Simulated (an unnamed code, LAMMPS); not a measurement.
# A frame of liquid (Rb,Li,Na)Br from 1000 K, run at 600 K (90 atoms): a short ab initio trajectory, part 2 of 2

Aim: follow a frame of liquid (Rb,Li,Na)Br from 1000 K, run at 600 K (90 atoms) for a short time with forces from DFT, then look at structure and electrons in the last frame.

unnamed code; Kohn-Sham DFT, PBE, PAW (set soft_2), plane waves.

The cell: 12 Rb, 10 Li, 23 Na and 45 Br. The starting topology of bonds comes from the classical model. The cell was made at 1000 K but the dynamics is set to 600 K: the trajectory isn't one at 1000 K. The ion parameters were fitted for water, not for melts. Sampling is at Γ alone, for a cell whose shortest periodic width is 15 Å.

So far. Step 3 (Dynamics at 600 K): Mean square displacement from the first frame to the last: Rb 0.082 Å², Li 0.40 Å², Na 0.23 Å², Br 0.061 Å².

## (3) Dynamics at 600 K (continued)

Table of mean square displacement by time lag:

| time lag (fs) | Br (Å²) | Li (Å²) | Na (Å²) | Rb (Å²) |
| --- | --- | --- | --- | --- |
| 1.0 | 1.6e-5 | 1.9e-4 | 6.5e-5 | 2.1e-5 |
| 2.0 | 6.6e-5 | 7.5e-4 | 2.6e-4 | 8.5e-5 |
| 3.0 | 1.5e-4 | 0.00170 | 5.9e-4 | 1.9e-4 |
| 4.0 | 2.6e-4 | 0.00302 | 0.00104 | 3.4e-4 |
| 6.0 | 5.9e-4 | 0.00678 | 0.00234 | 7.7e-4 |
| 7.0 | 8.1e-4 | 0.00923 | 0.00318 | 0.00104 |
| 8.0 | 0.00105 | 0.0120 | 0.00416 | 0.00136 |
| 10.0 | 0.00165 | 0.0187 | 0.00649 | 0.00212 |
| 11.0 | 0.00199 | 0.0226 | 0.00784 | 0.00256 |
| 12.0 | 0.00237 | 0.0269 | 0.00932 | 0.00305 |
| 13.0 | 0.00278 | 0.0314 | 0.0109 | 0.00358 |
| 15.0 | 0.00369 | 0.0416 | 0.0145 | 0.00475 |
| 16.0 | 0.00420 | 0.0471 | 0.0165 | 0.00540 |
| 17.0 | 0.00474 | 0.0530 | 0.0186 | 0.00610 |
| 19.0 | 0.00591 | 0.0655 | 0.0232 | 0.00760 |
| 20.0 | 0.00654 | 0.0722 | 0.0257 | 0.00841 |
| 21.0 | 0.00720 | 0.0792 | 0.0282 | 0.00927 |
| 22.0 | 0.00790 | 0.0864 | 0.0309 | 0.0102 |
| 24.0 | 0.00938 | 0.102 | 0.0367 | 0.0121 |
| 25.0 | 0.0102 | 0.109 | 0.0397 | 0.0131 |
| 26.0 | 0.0110 | 0.117 | 0.0429 | 0.0141 |
| 28.0 | 0.0127 | 0.134 | 0.0496 | 0.0164 |
| 29.0 | 0.0136 | 0.143 | 0.0530 | 0.0175 |
| 30.0 | 0.0146 | 0.151 | 0.0566 | 0.0187 |
| 32.0 | 0.0165 | 0.169 | 0.0641 | 0.0213 |

Over the second half of 64 fs the temperature averages 553 K, falling from about 576 to 532 K (means over the first and last quarter of that half). The conserved energy stays within 0.0050 meV/atom, peak to peak. From first frame to last Li has the largest mean square displacement, 0.40 Å² at the end; the farthest move is 0.99 Å. The run spans 0.06 ps, too short for its means to be equilibrium values.

## (4) Local order late in the run

The g(r) is a mean over the second half.

Density 2.63 g/cm³, 36.66 Å³ an atom.

Mean of 18 frames. Pair distribution functions g(r), in bins of 0.2 Å:

| r (Å) | total | Br-Br | Br-Na | Br-Rb | Br-Li | Na-Na | Na-Rb |
| --- | --- | --- | --- | --- | --- | --- | --- |
| 2.20 | 0.04 | 0.00 | 0.00 | 0.00 | 0.34 | 0.00 | 0.00 |
| 2.40 | 0.76 | 0.00 | 0.08 | 0.00 | 6.70 | 0.00 | 0.00 |
| 2.60 | 0.86 | 0.00 | 0.84 | 0.00 | 5.79 | 0.00 | 0.00 |
| 2.80 | 1.15 | 0.00 | 3.54 | 0.00 | 2.22 | 0.00 | 0.00 |
| 3.00 | 1.67 | 0.00 | 5.92 | 0.44 | 0.66 | 0.00 | 0.00 |
| 3.20 | 0.98 | 0.00 | 2.02 | 1.76 | 1.13 | 0.59 | 0.00 |
| 3.40 | 1.18 | 0.00 | 1.55 | 4.12 | 0.22 | 0.81 | 0.32 |
| 3.60 | 0.78 | 0.23 | 0.67 | 2.38 | 0.00 | 1.61 | 0.59 |
| 3.80 | 1.14 | 1.53 | 0.62 | 2.48 | 0.11 | 1.06 | 0.66 |
| 4.00 | 1.25 | 2.58 | 0.33 | 1.28 | 0.41 | 1.57 | 0.66 |
| 4.20 | 1.28 | 2.45 | 0.38 | 1.10 | 0.45 | 1.73 | 2.09 |
| 4.40 | 1.02 | 1.52 | 0.48 | 0.43 | 0.41 | 1.04 | 2.46 |
| 4.60 | 1.04 | 1.77 | 0.48 | 0.85 | 0.23 | 1.03 | 1.65 |
| 4.80 | 0.69 | 0.95 | 0.49 | 0.40 | 0.27 | 0.58 | 0.86 |
| 5.00 | 1.02 | 1.13 | 0.51 | 0.82 | 1.32 | 1.18 | 1.89 |
| 5.20 | 0.98 | 0.80 | 0.66 | 0.51 | 1.23 | 1.04 | 2.07 |
| 5.40 | 0.91 | 1.03 | 0.48 | 0.57 | 1.31 | 1.06 | 0.83 |
| 5.60 | 0.93 | 0.93 | 0.79 | 0.61 | 1.15 | 1.52 | 1.34 |
| 5.80 | 0.88 | 0.60 | 1.23 | 0.30 | 1.24 | 1.52 | 0.92 |
| 6.00 | 0.96 | 0.82 | 1.27 | 0.66 | 1.78 | 0.81 | 0.57 |
| 6.20 | 0.95 | 0.97 | 1.21 | 0.59 | 1.15 | 0.80 | 1.05 |
| 6.40 | 0.94 | 0.67 | 1.27 | 1.04 | 1.27 | 0.81 | 0.85 |
| 6.60 | 1.29 | 1.07 | 1.55 | 1.67 | 1.56 | 0.92 | 1.09 |
| 6.80 | 0.98 | 0.57 | 1.20 | 1.64 | 0.94 | 0.92 | 0.53 |
| 7.00 | 0.99 | 0.71 | 1.21 | 1.48 | 0.93 | 0.85 | 0.41 |
| 7.20 | 0.98 | 0.84 | 1.21 | 1.20 | 0.67 | 0.73 | 0.89 |

## (5) Single point at the last frame

The last frame is solved again with fuller output, to read the electronic structure of a thermally displaced geometry.

File input.yaml:

```yaml
crystal:
  lattice:
    - [14.8869, 0.0, 0.0]
    - [0.0, 14.8869, 0.0]
    - [0.0, 0.0, 14.8869]
  atoms:
    - { symbol: Rb, position: [0.95203, 0.4027, 0.61462] }
    - { symbol: Rb, position: [0.88743, 0.62962, 0.79899] }
    - { symbol: Rb, position: [0.6518, 0.3857, 0.69373] }
    - { symbol: Rb, position: [0.21798, 0.77389, 0.20973] }
    - { symbol: Rb, position: [0.00346, 0.00664, 0.01132] }
    - { symbol: Rb, position: [0.81219, 0.1674, 0.8329] }
    - { symbol: Rb, position: [0.8388, 0.83453, 0.37266] }
    - { symbol: Rb, position: [0.26663, 0.57909, 0.82175] }
    - { symbol: Rb, position: [0.9464, 0.6071, 0.43801] }
    - { symbol: Rb, position: [0.55885, 0.0693, 0.05417] }
    - { symbol: Rb, position: [0.73058, 0.38108, 0.35351] }
    - { symbol: Rb, position: [0.26834, 0.04641, 0.45983] }
    - { symbol: Li, position: [0.32243, 0.90621, 0.87867] }
    - { symbol: Li, position: [0.06898, 0.07507, 0.70073] }
    - { symbol: Li, position: [0.89749, 0.1176, 0.58223] }
    - { symbol: Li, position: [0.18886, 0.40043, 0.39982] }
    - { symbol: Li, position: [0.38926, 0.29648, 0.36299] }
    - { symbol: Li, position: [0.53006, 0.84248, 0.67932] }
    - { symbol: Li, position: [0.21024, 0.21674, 0.80937] }
    - { symbol: Li, position: [0.70725, 0.65847, 0.57155] }
    - { symbol: Li, position: [0.76575, 0.86391, 0.69623] }
    - { symbol: Li, position: [0.46849, 0.64421, 0.40954] }
    - { symbol: Na, position: [0.83269, 0.8023, 0.07916] }
    - { symbol: Na, position: [0.412, 0.49599, 0.18385] }
    - { symbol: Na, position: [0.61987, 0.11939, 0.55124] }
    - { symbol: Na, position: [0.78691, 0.12414, 0.20637] }
    - { symbol: Na, position: [0.48482, 0.0884, 0.76145] }
    - { symbol: Na, position: [0.05686, 0.72691, 0.04173] }
    - { symbol: Na, position: [0.0503, 0.2599, 0.28287] }
    - { symbol: Na, position: [0.24623, 0.14339, 0.15302] }
    - { symbol: Na, position: [0.28337, 0.82463, 0.65044] }
    - { symbol: Na, position: [0.32786, 0.33189, 0.57428] }
    - { symbol: Na, position: [0.74269, 0.503, 0.08282] }
    - { symbol: Na, position: [0.03453, 0.97594, 0.46044] }
    - { symbol: Na, position: [0.23069, 0.65348, 0.52799] }
    - { symbol: Na, position: [0.58665, 0.29981, 0.11204] }
    - { symbol: Na, position: [0.49081, 0.79992, 0.1012] }
    - { symbol: Na, position: [0.00377, 0.34924, 0.95183] }
    - { symbol: Na, position: [0.07288, 0.84395, 0.80257] }
    - { symbol: Na, position: [0.52731, 0.65668, 0.87099] }
    - { symbol: Na, position: [0.2178, 0.41296, 0.08739] }
    - { symbol: Na, position: [0.64056, 0.67714, 0.22203] }
    - { symbol: Na, position: [0.95227, 0.47913, 0.19936] }
    - { symbol: Na, position: [0.52555, 0.83741, 0.36467] }
    - { symbol: Na, position: [0.42429, 0.35244, 0.85981] }
    - { symbol: Br, position: [0.38569, 0.96737, 0.22454] }
    - { symbol: Br, position: [0.1411, 0.6786, 0.69605] }
    - { symbol: Br, position: [0.45445, 0.2001, 0.48551] }
    - { symbol: Br, position: [0.63602, 0.86455, 0.2095] }
    - { symbol: Br, position: [0.5776, 0.24484, 0.84942] }
    - { symbol: Br, position: [0.67752, 0.68087, 0.01625] }
    - { symbol: Br, position: [0.40909, 0.71015, 0.55107] }
    - { symbol: Br, position: [0.22447, 0.24767, 0.3901] }
    - { symbol: Br, position: [0.05041, 0.14527, 0.55651] }
    - { symbol: Br, position: [0.65971, 0.00518, 0.71657] }
    - { symbol: Br, position: [0.15936, 0.46724, 0.54975] }
    - { symbol: Br, position: [0.09473, 0.03442, 0.27241] }
    - { symbol: Br, position: [0.90675, 0.98582, 0.72165] }
    - { symbol: Br, position: [0.77797, 0.50694, 0.56182] }
    - { symbol: Br, position: [0.92483, 0.81963, 0.91628] }
    - { symbol: Br, position: [0.46682, 0.50492, 0.74127] }
    - { symbol: Br, position: [0.40406, 0.43688, 0.42313] }
    - { symbol: Br, position: [0.98293, 0.40419, 0.38387] }
    - { symbol: Br, position: [0.45717, 0.94622, 0.57798] }
    - { symbol: Br, position: [0.81738, 0.04909, 0.41892] }
    - { symbol: Br, position: [0.95888, 0.8204, 0.18616] }
    - { symbol: Br, position: [0.84952, 0.74882, 0.58259] }
    - { symbol: Br, position: [0.17125, 0.84636, 0.48293] }
    - { symbol: Br, position: [0.3595, 0.2336, 0.72606] }
    - { symbol: Br, position: [0.82225, 0.3261, 0.12053] }
    - { symbol: Br, position: [0.76486, 0.21113, 0.61714] }
    - { symbol: Br, position: [0.21685, 0.37626, 0.89381] }
    - { symbol: Br, position: [0.82961, 0.58995, 0.22962] }
    - { symbol: Br, position: [0.40849, 0.31559, 0.11541] }
    - { symbol: Br, position: [0.59828, 0.48674, 0.19087] }
    - { symbol: Br, position: [0.39182, 0.03911, 0.92868] }
    - { symbol: Br, position: [0.65568, 0.74199, 0.72866] }
    - { symbol: Br, position: [0.05594, 0.16479, 0.84479] }
    - { symbol: Br, position: [0.42994, 0.68058, 0.25621] }
    - { symbol: Br, position: [0.18252, 0.95532, 0.73158] }
    - { symbol: Br, position: [0.40289, 0.79275, 0.80436] }
    - { symbol: Br, position: [0.60717, 0.19695, 0.25075] }
    - { symbol: Br, position: [0.84701, 0.39436, 0.84147] }
    - { symbol: Br, position: [0.39825, 0.58193, 0.00672] }
    - { symbol: Br, position: [0.21751, 0.85719, 0.99708] }
    - { symbol: Br, position: [0.09427, 0.26339, 0.09553] }
    - { symbol: Br, position: [0.65021, 0.67999, 0.41081] }
    - { symbol: Br, position: [0.02875, 0.53483, 0.0221] }
    - { symbol: Br, position: [0.17364, 0.52413, 0.24618] }
    - { symbol: Br, position: [0.77632, 0.02426, 0.04269] }
kpoints:
  mp_grid: { grid: [1, 1, 1] }
hamiltonian:
  xc: pbe
scf:
  occupations: { method: fixed }
output:
  forces: true
  stress: true
  populations: true
  dos:
    method: { smearing: { sigma: 0.15 } }
    de: 0.1
    projected: { site_lists: { Br: [Br], Li: [Li], Na: [Na], Rb: [Rb] } }
  eigenvalues: true
  write_density: true
  write_potential: true
  volumetric_format: npy
```

The run is started by

```bash
dft run input.yaml --threads 4 --pin off --max-ram 8192MiB --backend cpu --events-out ev --progress --plain --runs-dir out
```

Numbers of over 12 decimals in the logs are rounded to 6 here.

Log:

```text
[...]
Crystal: 90 atoms, lattice volume = 3299.232 Å³
Basis set: ecut = 420 eV, 64373 PW (Γ), exchange–correlation on 200×200×200 points (8 copies of the dense FFT grid, shifted against one another)
Bands: 420, of which v1, the nominal top of the filled ones, is band 330 counted from 1 (329 counted from 0)
Symmetry: 1 space group operations
[...]
k-points: 1
[...]
SCF iter   1: F=—  HF=-200818.516014 eV  |F-HF|=—  |Δ(HF+E_count)|=         —  Δρ=6.27e-4  dr2=5.55e-2  ethr=1.77e-3  ⟨swp⟩=6.0  Hψ=1339  notcnv=0  defer=85
[...]
SCF iter   7: F=-200818.515880 eV  HF=-200818.515880 eV  |F-HF|=8.72e-8  |Δ(HF+E_count)|=   5.69e-7  Δρ=1.32e-6  dr2=6.72e-8  ethr=1.52e-11  ⟨swp⟩=26.0  Hψ=4619  notcnv=0
SCF 1 converged in 7 iterations: F = -200818.515880 eV  dr2 = 6.72e-8
[...]
WARN: The input density's exchange-correlation potential varies sharply where the density is thin. Do not read a vacuum level from v_tot or v_xc, or from such a field of the output density. On a cell that repeats whose density bears no net charge and no dipole along the vacuum's axis use v_es (v_loc + v_h of the components); [...]
SCF converged after 7 iterations
Free energy (F): -200818.515880 eV
[...]
Internal energy: -200818.515880 eV  (E = F + TS)
E sigma→0 (E₀):  -200818.515880 eV
Fermi energy:    0.704674 eV
[...]
--- Forces (eV/Å), atoms counted from 1 ---
  atom   1  Rb     0.29392279    -0.59534840     0.26072715
  atom   2  Rb    -0.12129127    -0.10444450     0.03587627
  atom   3  Rb    -0.19808024     0.05220004     0.18675033
  atom   4  Rb     0.18858052     0.26730048     0.30922655
  atom   5  Rb     0.14673251     0.11559780     0.23498787
  atom   6  Rb    -0.27335638    -0.19834760     0.14019718
  atom   7  Rb    -0.42131356     0.08642476    -0.17040115
  atom   8  Rb     0.47626821    -0.19824749     0.35370713
  atom   9  Rb     0.08825405     0.13771359    -0.04652675
  atom  10  Rb     0.02658167    -0.08003391     0.31108382
  atom  11  Rb    -0.09859498     0.01888883    -0.10297012
  atom  12  Rb     0.45503019    -0.12249419    -0.04907201
  atom  13  Li    -0.31768794     0.16252242     0.07066199
  atom  14  Li    -0.26002235    -0.33178418     0.34269519
[...]
atom  89  Br     0.15062124    -0.14900842     0.11871890
  atom  90  Br     0.29400643     0.10347374     0.04160718
  max |Σ_I F_I| component: 4.16e-5 eV/Å
--- Stress (GPa, compression-positive) ---
       -0.079120       0.129522       0.184618
        0.129522       0.159858       0.023504
        0.184618       0.023504      -0.218082
  P = ⅓ Tr σ = -0.0458 GPa (-0.458 kbar)
--- Band table (eV) ---
[...]
--- Löwdin populations: 90 sites ---
  site symbol       q [e]
     0     Rb      8.2367
     1     Rb      8.2271
     2     Rb      8.2417
[...]
89     Br      7.6719
  spilling = 0.003481 (of n_electrons = 660.000000)
```

The job ended after 88 s (4 threads of Arm Neoverse N1, shared host; peak memory 3.8 GiB; 5.7 min of CPU time).

The program notes that the exchange-correlation potential is rough where the density is thin.

The run gave:

```yaml
free_energy: -200818.5159 eV
free_energy_per_atom: -2231.3168 eV/atom
scf_cycles: 7
pressure: -0.04578 GPa
r_m_s_force_component: 0.2916 eV/Å
longest_force: 1.5 eV/Å
fermi_energy: 0.7047 eV
spacing_of_highest_filled_and_lowest_empty_level: 2.894 eV
spilling_of_the_projection: 0.003481
```

Length of the force by element:

| element | coordination | atoms | mean length of the force (eV/Å) | spread | least | most |
| --- | --- | --- | --- | --- | --- | --- |
| Br | all | 45 | 0.440 | 0.262 | 0.0817 | 1.29 |
| Li | all | 10 | 0.491 | 0.206 | 0.165 | 0.811 |
| Na | all | 23 | 0.408 | 0.327 | 0.0887 | 1.50 |
| Rb | all | 12 | 0.372 | 0.173 | 0.144 | 0.713 |

Löwdin charges by element (they lack the spilled electrons, 0.026 e an atom on average):

| element | coordination | atoms | mean charge (e) | spread | least | most |
| --- | --- | --- | --- | --- | --- | --- |
| Br | all | 45 | -0.641 | 0.0217 | -0.684 | -0.601 |
| Li | all | 10 | 0.644 | 0.0167 | 0.622 | 0.674 |
| Na | all | 23 | 0.679 | 0.0209 | 0.638 | 0.729 |
| Rb | all | 12 | 0.758 | 0.0104 | 0.736 | 0.773 |

States in the cell by windows of 1 eV, zero at the Fermi level; the larger projections on atomic orbitals stand beside the total:

| from (eV) | to (eV) | total | Br p | Na s | Rb p | Br s |
| --- | --- | --- | --- | --- | --- | --- |
| -18 | -15 | 0.0 | 0.0 | 0.0 | 0.0 | 0.0 |
| -15 | -14 | 0.2 | 0.0 | 0.0 | 0.0 | 0.2 |
| -14 | -13 | 53.8 | 0.0 | 1.8 | 0.2 | 49.7 |
| -13 | -12 | 35.9 | 0.0 | 0.8 | 0.2 | 34.0 |
| -12 | -11 | 0.2 | 0.0 | 0.0 | 0.0 | 0.1 |
| -11 | -10 | 38.2 | 0.2 | 0.0 | 37.7 | 0.2 |
| -10 | -9 | 33.8 | 0.3 | 0.0 | 33.2 | 0.2 |
| -9 | -8 | 0.1 | 0.0 | 0.0 | 0.1 | 0.0 |
| -8 | -4 | 0.0 | 0.0 | 0.0 | 0.0 | 0.0 |
| -4 | -3 | 0.1 | 0.1 | 0.0 | 0.0 | 0.0 |
| -3 | -2 | 55.6 | 50.5 | 2.3 | 0.1 | 0.3 |
| -2 | -1 | 133.9 | 128.4 | 2.1 | 0.3 | 0.3 |
| -1 | 0 | 79.6 | 78.0 | 0.4 | 0.1 | 0.1 |
| 0 | 1 | 0.9 | 0.9 | 0.0 | 0.0 | 0.0 |
| 1 | 2 | 0.0 | 0.0 | 0.0 | 0.0 | 0.0 |
| 2 | 3 | 1.8 | 0.0 | 0.7 | 0.0 | 0.3 |
| 3 | 4 | 6.2 | 0.6 | 2.7 | 0.0 | 0.5 |
| 4 | 5 | 28.7 | 2.4 | 10.8 | 0.1 | 1.6 |

With fixed occupations the program's Fermi level is the highest filled level; weight inside the gap is the broadening of levels at its edges.

Between -26 and -18 eV lie 151 more states.

The stored curve holds about 583 of the 660 electrons; the rest, give or take the few that broadening carries across the Fermi level, lie in deeper levels below its range.

The levels nearest the highest filled one (over half full), pooled over k-points and spins:

| level less the highest filled one (eV) | occupation |
| --- | --- |
| -0.379 | 2 |
| -0.321 | 2 |
| -0.305 | 2 |
| -0.224 | 2 |
| -0.160 | 2 |
| 0 | 2 |
| 2.89 | 0 |
| 3.87 | 0 |
| 3.92 | 0 |
| 4.00 | 0 |
| 4.06 | 0 |
| 4.14 | 0 |

Valence density in the bc plane at fractional x = 0.218, with atoms of Rb and Li and Na and Br within 0.2 Å of it. It is the smooth field of the valence electrons, not physical close to the nuclei.

Ten steps, logarithmic in the rise over the least value, from '0' (0 e/Å³) to '9' (14 e/Å³), each cell a mean:
```
000000000000012222100000000000001344344210
000000000000134444310000000000000123332100
000000000001234334421011211000000001110000
000000003421124444311124443100000000000000
100000026751011221100134443100000000011222
310000002310000000000012222111000000123444
321000000000000000000000011222110000124444
210000000000000000000000001222210000112333
000000000000000000010000000111100011001111
000000000000000001222210000110000000000000
000000000000000012343321026873000112211000
222210000000000012233211027984101234432101
344421001222110001111100002331001344432111
344321123444421122100000000000001123321001
111100124423432144100000000000000001100000
000000023444321000000000000000000000000000
000000001222110000012232110000001100000000
000000000000000000123444310001244432000000
000000000000000000123444310002455553100000
000025641000000000012222100002455553100000
000036751000000134310000000000123321000000
000001210000000389941000000000000111110000
000000000000000268730000000000001233432100
000000000000000011100000000000001344344210
```
Columns run along b (14.9 Å), rows up along c (14.9 Å). Atoms in or near the plane, at fractional coordinates: Rb at (0.77, 0.21), Li at (0.22, 0.81), Na at (0.65, 0.53), Na at (0.41, 0.09), Br at (0.25, 0.39), Br at (0.38, 0.89), Br at (0.86, 0.00).

Electrostatic potential energy in the bc plane at fractional x = 0.218, with atoms of Rb and Li and Na and Br within 0.2 Å of it. With pseudopotentials it is smooth inside the atoms' cores, unlike the true potential.

Ten even steps from '0' (-49 eV) to '9' (6 eV), each cell a mean:
```
999999999999999889999999999999999830006999
999999999999984113899999999999999987789999
999999999999970000699998889999999999999999
999999986678985335899986457899999999999999
999999874258999999999975347899999999999999
899999987778999999999988888999999999997424
799999999999999999999999999999999999985101
999999999999999999999999999999999999998767
999999999999999999999999999999999988999999
999999999999999999989999999889999999999999
999999999999999999866899985237899999999999
887889999999999999888999973016899975589999
743689999999999999999999988778999853379998
765689997322689877899999999999999988899998
988999984000178755799999999999999999999999
999999997322689988999999999999999999999999
999999999999999999999889999999998999999999
999999999999999999997425899999754468999999
999998889999999999997436899998400016899999
999985468999999999999999999998510037999999
999873258999999876789999999999877789999999
999988889999999720068999999999999999999999
999999999999999852478999999999999986579999
999999999999999998999999999999999820005999
```
Columns run along b (14.9 Å; values clipped at the 3rd and 97th percentile), rows up along c (14.9 Å). Atoms in or near the plane, at fractional coordinates: Rb at (0.77, 0.21), Li at (0.22, 0.81), Na at (0.65, 0.53), Na at (0.41, 0.09), Br at (0.25, 0.39), Br at (0.38, 0.89), Br at (0.86, 0.00).

Mean Löwdin charges: Br -0.64, Li +0.64, Na +0.68, Rb +0.76 e (they miss 0.35 % of the electrons, so they add up to more than the cell's charge). The largest share in the top eV of filled states is Br p (99 % of the projected weight), and in the lowest eV of empty states Na s (47 % of the projected weight).

Local excerpt of 13 atoms (numbers count through the whole input) about Li15, one of the 10 Li atoms; x, y, z are measured from there.

| atom | x | y | z | distance (Å) | Löwdin charge (e) | Fx | Fy | Fz (eV/Å) |
| --- | --- | --- | --- | --- | --- | --- | --- | --- |
| Li15 | 0.00 | 0.00 | 0.00 | 0.00 | 0.63 | -0.70 | -0.40 | -0.04 |
| Br54 | 2.28 | 0.41 | -0.38 | 2.34 | -0.60 | 0.33 | 0.14 | -0.15 |
| Br71 | -1.97 | 1.39 | 0.52 | 2.47 | -0.64 | 0.42 | 0.47 | -0.17 |
| Br58 | 0.14 | -1.96 | 2.08 | 2.86 | -0.62 | 0.33 | 0.06 | -0.36 |
| Br65 | -1.19 | -1.02 | -2.43 | 2.89 | -0.66 | 0.31 | 0.03 | 0.02 |
| Li14 | 2.55 | -0.63 | 1.76 | 3.17 | 0.62 | -0.26 | -0.33 | 0.34 |
| Na34 | 2.04 | -2.11 | -1.81 | 3.45 | 0.68 | -0.08 | 0.20 | -0.24 |
| Rb6 | -1.27 | 0.74 | 3.73 | 4.01 | 0.74 | -0.27 | -0.20 | 0.14 |
| Na25 | -4.13 | 0.03 | -0.46 | 4.16 | 0.70 | -0.19 | -0.39 | -0.13 |
| Rb1 | 0.81 | 4.24 | 0.48 | 4.35 | 0.76 | 0.29 | -0.60 | 0.26 |
| Br55 | -3.54 | -1.67 | 2.00 | 4.40 | -0.63 | -0.23 | -0.22 | 0.02 |
| Li21 | -1.96 | -3.78 | 1.70 | 4.58 | 0.66 | 0.09 | 0.43 | -0.02 |
| Br78 | 2.36 | 0.70 | 3.91 | 4.62 | -0.62 | 0.04 | 0.13 | -0.08 |

## (6) What came out

```
mean temperature, second half                                : 552.5 K
temperature swing, second half                               : 17.26 K
mean pressure, second half                                   : 0.1259 GPa
slope of the conserved energy against time, by least squares : 0.0594 meV/atom/ps
free energy per atom                                         : -2231.3168 eV/atom
pressure                                                     : -0.04578 GPa
r.m.s. force component                                       : 0.2916 eV/Å
gap (highest filled to lowest empty level)             : 2.894 eV
wall time of the 2 DFT runs                                  : 36 min
```

**Reading.** Over the second half of 64 fs the temperature averages 553 K, falling from about 576 to 532 K (means over the first and last quarter of that half). The conserved energy stays within 0.0050 meV/atom, peak to peak. The run spans 0.06 ps, too short for its means to be equilibrium values. The highest filled and lowest empty levels differ by 2.89 eV (at Γ alone); a semilocal functional tends to put such gaps too low. In a disordered cell it changes from sample to sample and from frame to frame.

**Limits.** The pressure of a single frame lacks the kinetic term, about 0.21 GPa here.

[Logs are printed without paths, hosts, clocks, repeated set-up lines and the standing remarks that a program may print on its own settings, such as how far it seeks lower states.]

[Hosts, paths, dates, database ids (printed as entryN), source tags and the programs' standing remarks are cut or masked in the printed files.]
